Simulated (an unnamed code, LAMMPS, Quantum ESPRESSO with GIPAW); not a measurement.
# 29Si and 17O NMR of a model of zirconosilicate glass, part 2 of 3

LAMMPS, the unnamed code and Quantum ESPRESSO with GIPAW; PBE.

So far: A classical quench; Relaxation by DFT.

### Step 3. Field gradients

Nuclei with spin above ½ feel the field gradient, which sets the width and offset of their lines. It is a ground-state property, so one SCF run gives it.

This step: DFT, PBE, plane waves, PAW, scalar-relativistic, field gradients; PAW set soft_1, on the relaxed atoms.

input.yaml reads:

```yaml
crystal:
  lattice:
    - [7.13907859, 0.03478962, 0.1009146]
    - [0.03478962, 7.34973221, 0.12503087]
    - [0.1009146, 0.12503087, 7.36851261]
  atoms:
    - { symbol: Zr, position: [0.72194795, 0.32916286, 0.13879127] }
    - { symbol: Zr, position: [0.70030252, 0.695119, 0.49958987] }
[... 19 atom lines left out ...]
    - { symbol: O, position: [0.90576539, 0.84859066, 0.90348873] }
    - { symbol: O, position: [0.92971039, 0.80847212, 0.37322182] }
    - { symbol: O, position: [0.91253935, 0.51002879, 0.05230823] }
    - { symbol: O, position: [0.49027538, 0.5616269, 0.6674592] }
    - { symbol: O, position: [0.77457761, 0.17922339, 0.88739707] }
    - { symbol: O, position: [0.50117476, 0.77637755, 0.32499006] }
  symmetry: { detect: false }
kpoints:
  mp_grid: { grid: [2, 2, 2] }
scf:
  occupations: { method: fixed }
hamiltonian:
  xc: pbe
  pseudopotentials: { kind: paw, frozen_core: stored, paw: { folder: soft_1 } }
output:
  forces: true
  stress: true
  efg: { quadrupole_moments_barn: { Zr: -0.176, Ca: -0.0408, O: -0.02558 } }
  write_density: true
  write_potential: true
  elf: true
  volumetric_format: npy
```

On the command line:

```
$ dft run input.yaml --threads 4 --pin off --max-ram 14336MiB --backend cpu --events-out ev --progress --plain --runs-dir out
```

Output:

```text
[... set-up, SCF cycles and energies left out ...]
--- PAW observables at the nuclei: V_zz in 10²¹ V/m², potentials from the cell's mean, atoms counted from 1 ---
  atom   1  Zr V_zz =    +7.230582   η = 0.0857   by run symmetry: not_imposed   C_q = -30.7709 MHz
            electrostatic potential = -5919.340351 V   contact ρ = none
  atom   2  Zr V_zz =    +7.017010   η = 0.8611   by run symmetry: not_imposed   C_q = -29.8620 MHz
            electrostatic potential = -5919.218656 V   contact ρ = none
  atom   3  Si V_zz =    -2.786072   η = 0.8838   by run symmetry: not_imposed
            electrostatic potential = -1356.572717 V   contact ρ = none
  atom   4  Si V_zz =    -2.436039   η = 0.1824   by run symmetry: not_imposed
            electrostatic potential = -1356.331996 V   contact ρ = none
  atom   5  Si V_zz =    +2.519997   η = 0.7195   by run symmetry: not_imposed
            electrostatic potential = -1356.987609 V   contact ρ = none
  atom   6  Si V_zz =    -3.223788   η = 0.7368   by run symmetry: not_imposed
            electrostatic potential = -1356.533050 V   contact ρ = none
  atom   7  Si V_zz =    -1.860440   η = 0.9514   by run symmetry: not_imposed
            electrostatic potential = -1356.874320 V   contact ρ = none
  atom   8  Ca V_zz =    +4.857546   η = 0.3289   by run symmetry: not_imposed   C_q = -4.7922 MHz
            electrostatic potential = -2213.224647 V   contact ρ = none
  atom   9  Ca V_zz =    +4.415551   η = 0.9070   by run symmetry: not_imposed   C_q = -4.3561 MHz
            electrostatic potential = -2212.737474 V   contact ρ = none
  atom  10  Ca V_zz =    +8.576991   η = 0.4014   by run symmetry: not_imposed   C_q = -8.4615 MHz
            electrostatic potential = -2212.941149 V   contact ρ = none
  atom  11  O  V_zz =    +0.737307   η = 0.6816   by run symmetry: not_imposed   C_q = -0.4560 MHz
            electrostatic potential = -621.451870 V   contact ρ = none
  atom  12  O  V_zz =    +7.956682   η = 0.8635   by run symmetry: not_imposed   C_q = -4.9214 MHz
            electrostatic potential = -620.345525 V   contact ρ = none
  atom  13  O  V_zz =    +5.388299   η = 0.6916   by run symmetry: not_imposed   C_q = -3.3328 MHz
            electrostatic potential = -621.310866 V   contact ρ = none
  atom  14  O  V_zz =    +4.440600   η = 0.2991   by run symmetry: not_imposed   C_q = -2.7466 MHz
            electrostatic potential = -621.544636 V   contact ρ = none
  atom  15  O  V_zz =    +7.940297   η = 0.8222   by run symmetry: not_imposed   C_q = -4.9112 MHz
            electrostatic potential = -620.457841 V   contact ρ = none
  atom  16  O  V_zz =    +5.725909   η = 0.6337   by run symmetry: not_imposed   C_q = -3.5416 MHz
            electrostatic potential = -621.198146 V   contact ρ = none
  atom  17  O  V_zz =    +5.129872   η = 0.3613   by run symmetry: not_imposed   C_q = -3.1729 MHz
            electrostatic potential = -621.498640 V   contact ρ = none
  atom  18  O  V_zz =    +8.473001   η = 0.5471   by run symmetry: not_imposed   C_q = -5.2407 MHz
            electrostatic potential = -619.969491 V   contact ρ = none
  atom  19  O  V_zz =    +3.908341   η = 0.6831   by run symmetry: not_imposed   C_q = -2.4174 MHz
            electrostatic potential = -621.110141 V   contact ρ = none
  atom  20  O  V_zz =    +4.388498   η = 0.3252   by run symmetry: not_imposed   C_q = -2.7144 MHz
            electrostatic potential = -621.292090 V   contact ρ = none
  atom  21  O  V_zz =    +5.881791   η = 0.2525   by run symmetry: not_imposed   C_q = -3.6380 MHz
            electrostatic potential = -621.651064 V   contact ρ = none
  atom  22  O  V_zz =    +8.199423   η = 0.6058   by run symmetry: not_imposed   C_q = -5.0715 MHz
            electrostatic potential = -620.075796 V   contact ρ = none
  atom  23  O  V_zz =    +5.715638   η = 0.1059   by run symmetry: not_imposed   C_q = -3.5352 MHz
            electrostatic potential = -621.621479 V   contact ρ = none
  atom  24  O  V_zz =    +5.098532   η = 0.1603   by run symmetry: not_imposed   C_q = -3.1536 MHz
            electrostatic potential = -621.478720 V   contact ρ = none
  atom  25  O  V_zz =    +5.187212   η = 0.4091   by run symmetry: not_imposed   C_q = -3.2084 MHz
            electrostatic potential = -621.578199 V   contact ρ = none
  atom  26  O  V_zz =    +4.228270   η = 0.9174   by run symmetry: not_imposed   C_q = -2.6153 MHz
            electrostatic potential = -621.006893 V   contact ρ = none
  atom  27  O  V_zz =    +5.367488   η = 0.2018   by run symmetry: not_imposed   C_q = -3.3199 MHz
            electrostatic potential = -621.400164 V   contact ρ = none
--- Band table (eV; the first three rows and the last of 8) ---
[...]
```

It took 9.1 s on 4 threads of Arm Neoverse V2, shared host; peak memory 1.2 GiB.

The largest coupling is 30.8 MHz, on Zr1 (Zr[6]).

ELF in the ac plane at fractional y = 0.970, with atoms of Si and Ca and O within 0.2 Å of it. It is the smooth field of the valence electrons, not physical close to the nuclei.

Values, 11 rows by 16 columns, each cell a mean:
```
0.26 0.07 0.35 0.55 0.48 0.17 0.39 0.80 0.77 0.80 0.65 0.22 0.19 0.36 0.49 0.56
0.20 0.28 0.81 0.82 0.83 0.64 0.14 0.36 0.44 0.41 0.26 0.27 0.17 0.36 0.50 0.54
0.05 0.17 0.65 0.81 0.82 0.61 0.09 0.05 0.24 0.53 0.71 0.67 0.42 0.21 0.18 0.17
0.10 0.21 0.23 0.23 0.19 0.07 0.01 0.18 0.65 0.81 0.65 0.72 0.73 0.33 0.05 0.02
0.32 0.64 0.76 0.71 0.49 0.15 0.02 0.09 0.48 0.76 0.79 0.80 0.65 0.23 0.03 0.06
0.31 0.64 0.76 0.71 0.47 0.13 0.02 0.02 0.05 0.17 0.32 0.32 0.13 0.06 0.11 0.15
0.20 0.31 0.45 0.34 0.12 0.04 0.07 0.09 0.07 0.04 0.02 0.01 0.03 0.12 0.27 0.32
0.17 0.27 0.50 0.53 0.40 0.27 0.16 0.19 0.22 0.15 0.06 0.01 0.02 0.08 0.18 0.23
0.15 0.55 0.80 0.61 0.73 0.72 0.25 0.20 0.20 0.22 0.10 0.02 0.01 0.04 0.09 0.15
0.08 0.48 0.79 0.68 0.74 0.63 0.24 0.37 0.48 0.37 0.16 0.04 0.01 0.01 0.02 0.03
0.05 0.12 0.37 0.46 0.35 0.15 0.38 0.77 0.77 0.73 0.53 0.19 0.09 0.11 0.17 0.16
```
Columns run along a (7.1 Å), rows up along c (7.4 Å). Atoms in or near the plane, at fractional coordinates: Si at (0.71, 0.86), Si at (0.44, 0.20), Si at (0.05, 0.34), Ca at (0.22, 0.83), O at (0.21, 0.17), O at (0.66, 0.65).

Electrostatic potential energy in the ac plane at fractional y = 0.970, with atoms of Si and Ca and O within 0.2 Å of it. With pseudopotentials it is smooth inside the atoms' cores, unlike the true potential.

Values in eV, 11 rows by 16 columns, each cell a mean:
```
  8   4  -4 -13 -10   0   6  -6 -24 -17 -16 -22 -18  -1   6   9
  6  -2 -26 -33 -33 -16   3   7   5  -5 -26 -10 -25 -12   4   8
  7   1 -15 -28 -26  -9   3   8   8   3 -14 -20 -13   0   7   9
  9   8   5   2   2   5   8  10  10  -9 -31 -28   3   9   9   9
 10   9   6   8  10  10  10  11  11   3 -13  -9   8  10  10  10
  2   1   1   7  11  11  11  11  11  11  10  10  11  10   9   6
-24 -23 -13   4   9   9   8   8   9  10  11  11  11  10   5 -12
-23 -22 -20   0   6   2 -10 -14  -3   6  10  11  11  10   5 -16
 -6  -8 -19 -30 -22 -14 -26 -16 -26  -3   7  10  11  11   9   3
  9   8 -10 -26 -20  -6 -20 -23 -16   1   7   9  10  10  10  10
 10   9   7   5   5   6   3  -9 -22  -9   5   4   6   8  10  11
```
Columns run along a (7.1 Å; values clipped at the 3rd and 97th percentile), rows up along c (7.4 Å). Atoms in or near the plane, at fractional coordinates: Si at (0.71, 0.86), Si at (0.44, 0.20), Si at (0.05, 0.34), Ca at (0.22, 0.83), O at (0.21, 0.17), O at (0.66, 0.65).

### Step 4. The SCF step for GIPAW

gipaw.x reads the ground state of pw.x, so the SCF is repeated there with files that carry the core reconstruction and a tight threshold.

A patched development version of Quantum ESPRESSO. The PAW files were made with ld1.x from the pslibrary 1.0.0 recipes, with GIPAW reconstruction switched on.

scf.in reads:

```
&control
  calculation = 'scf'
  prefix = 'x'
  outdir = './tmp/'
  pseudo_dir = './'
/
&system
  ibrav = 0
  nat = 27
  ntyp = 4
  ecutwfc = 50
  ecutrho = 330
  nbnd = 88
  nosym = .true.
/
&electrons
  conv_thr = 1.0d-09
  mixing_beta = 0.7
  electron_maxstep = 100
/
ATOMIC_SPECIES
  Zr 91.224 Zr.pbe-spn-kjpaw_psl.1.0.0-gipaw.UPF
  Si 28.085 Si.pbe-n-kjpaw_psl.1.0.0-gipaw.UPF
  Ca 40.078 Ca.pbe-spn-kjpaw_psl.1.0.0-gipaw.UPF
  O 15.999 O.pbe-n-kjpaw_psl.1.0.0-gipaw.UPF
CELL_PARAMETERS angstrom
  7.13907859 0.03478962 0.10091460
  0.03478962 7.34973221 0.12503087
  0.10091460 0.12503087 7.36851261
ATOMIC_POSITIONS crystal
  Zr 0.72194795 0.32916286 0.13879127
  Zr 0.70030252 0.69511900 0.49958987
  Si 0.97473100 0.63192569 0.87832651
  Si 0.71365877 0.97041644 0.85768361
  Si 0.36842004 0.48699787 0.84531900
  Si 0.44458235 0.94685681 0.19766377
  Si 0.05092229 0.99160186 0.33620755
  Ca 0.88341650 0.26981106 0.58954685
  Ca 0.22408963 0.99208848 0.82658187
  Ca 0.38747425 0.32415707 0.47756789
  O 0.69273564 0.43580742 0.39369104
  O 0.21438830 0.95948496 0.16987987
  O 0.51565454 0.14139824 0.26199908
  O 0.26717261 0.30154115 0.77718901
  O 0.20548569 0.65484295 0.87172634
  O 0.89804794 0.56338577 0.68704646
  O 0.91963090 0.16306379 0.27136372
  O 0.52241201 0.91971288 0.98268571
  O 0.65990684 0.94296978 0.64898628
  O 0.14860081 0.06730518 0.52055198
  O 0.49053052 0.45462633 1.02556724
  O 0.90576539 0.84859066 0.90348873
  O 0.92971039 0.80847212 0.37322182
  O 0.91253935 0.51002879 0.05230823
  O 0.49027538 0.56162690 0.66745920
  O 0.77457761 0.17922339 0.88739707
  O 0.50117476 0.77637755 0.32499006
K_POINTS automatic
  2 2 2 1 1 1
```

On the command line:

```
$ mpirun -np 4 pw.x -nk 2 -in scf.in > scf.out
```

Output:

```text
bravais-lattice index     =            0
     lattice parameter (alat)  =      13.4924  a.u.
     unit-cell volume          =    2607.7838 (a.u.)^3
     number of atoms/cell      =           27
     number of atomic types    =            4
     number of electrons       =       176.00
     number of Kohn-Sham states=           88
     kinetic-energy cutoff     =      50.0000  Ry
     charge density cutoff     =     330.0000  Ry
     scf convergence threshold =      1.0E-09
     mixing beta               =       0.7000
     number of iterations used =            8  plain     mixing
     Exchange-correlation= SLA-PW-PBX-PBC
                           (   1   4   3   4   0   0   0)
[...]
Zr               12.00    91.22400     Zr( 1.00)
     Si                4.00    28.08500     Si( 1.00)
     Ca               10.00    40.07800     Ca( 1.00)
     O                 6.00    15.99900     O ( 1.00)

     No symmetry found
[...]
number of k points=     4
[...]
Dense  grid:   263967 G-vectors     FFT dimensions: (  80,  81,  81)

     Smooth grid:   124551 G-vectors     FFT dimensions: (  64,  64,  64)

     Check: negative core charge=   -0.000004

     Initial potential from superposition of free atoms

     starting charge     175.9783, renormalised to     176.0000
     Starting wfcs are  138 randomized atomic wfcs

     Self-consistent Calculation

     iteration #  1     ecut=    50.00 Ry     beta= 0.70
     Davidson diagonalization with overlap
     ethr =  1.00E-02,  avg # of iterations =  1.8

     total energy              =   -1954.25940882 Ry
     estimated scf accuracy    <       9.30797314 Ry

     iteration #  2     ecut=    50.00 Ry     beta= 0.70
     Davidson diagonalization with overlap
     ethr =  5.29E-03,  avg # of iterations =  6.5

     total energy              =   -1958.94211957 Ry
     estimated scf accuracy    <       7.84435745 Ry

     iteration #  3     ecut=    50.00 Ry     beta= 0.70
     Davidson diagonalization with overlap
     ethr =  4.46E-03,  avg # of iterations =  2.0

     total energy              =   -1958.23202464 Ry
     estimated scf accuracy    <       1.98839050 Ry

     iteration #  4     ecut=    50.00 Ry     beta= 0.70
     Davidson diagonalization with overlap
     ethr =  1.13E-03,  avg # of iterations =  8.5

     total energy              =   -1960.98848665 Ry
     estimated scf accuracy    <       2.74366731 Ry

     iteration #  5     ecut=    50.00 Ry     beta= 0.70
     Davidson diagonalization with overlap
     ethr =  1.13E-03,  avg # of iterations =  1.8

     total energy              =   -1960.12800020 Ry
     estimated scf accuracy    <       2.37604450 Ry

     iteration #  6     ecut=    50.00 Ry     beta= 0.70
     Davidson diagonalization with overlap
     ethr =  1.13E-03,  avg # of iterations =  2.0

     total energy              =   -1959.66621228 Ry
     estimated scf accuracy    <       0.77692624 Ry

[...]
negative rho (up, down):  5.370E-03 0.000E+00

[...]
total energy              =   -1960.37562386 Ry
[...]
iteration # 45     ecut=    50.00 Ry     beta= 0.70
     Davidson diagonalization with overlap
     ethr =  1.09E-12,  avg # of iterations =  4.8

     total energy              =   -1960.37562386 Ry
     estimated scf accuracy    <          2.5E-09 Ry

     iteration # 46     ecut=    50.00 Ry     beta= 0.70
     Davidson diagonalization with overlap
     ethr =  1.09E-12,  avg # of iterations =  1.2

     total energy              =   -1960.37562386 Ry
     estimated scf accuracy    <          1.8E-09 Ry

     iteration # 47     ecut=    50.00 Ry     beta= 0.70
     Davidson diagonalization with overlap
     ethr =  1.00E-12,  avg # of iterations =  2.0

     End of self-consistent calculation
     [one-electron energies left out]

!    total energy              =   -1960.37562386 Ry
     total all-electron energy =    -23940.093004 Ry
     estimated scf accuracy    <          6.2E-10 Ry

     The total energy is the sum of the following terms:
     one-electron contribution =    -470.08677807 Ry
     hartree contribution      =     326.74383727 Ry
     xc contribution           =    -232.55262424 Ry
     ewald contribution        =    -643.79689482 Ry
     one-center paw contrib.   =    -940.68316400 Ry

     convergence has been achieved in  47 iterations
[...]
JOB DONE.
```

(Continued in part 3 of 3.)

[Banner, clock, file and message-heading lines were taken out of the pw.x and gipaw.x logs.]

[Logs are printed without paths, hosts, clocks, repeated set-up lines and the standing remarks that a program may print on its own settings, such as how far it seeks lower states.]

[Hosts, paths, dates, database ids (printed as entryN), source tags and the programs' standing remarks are cut or masked in the printed files.]

[Where a shifted k mesh is named, it is that of the shielding runs; field gradients and relaxations by the unnamed code can have run on the unshifted mesh.]

[This study's Quantum ESPRESSO runs used a patched development version (8.0dev).]
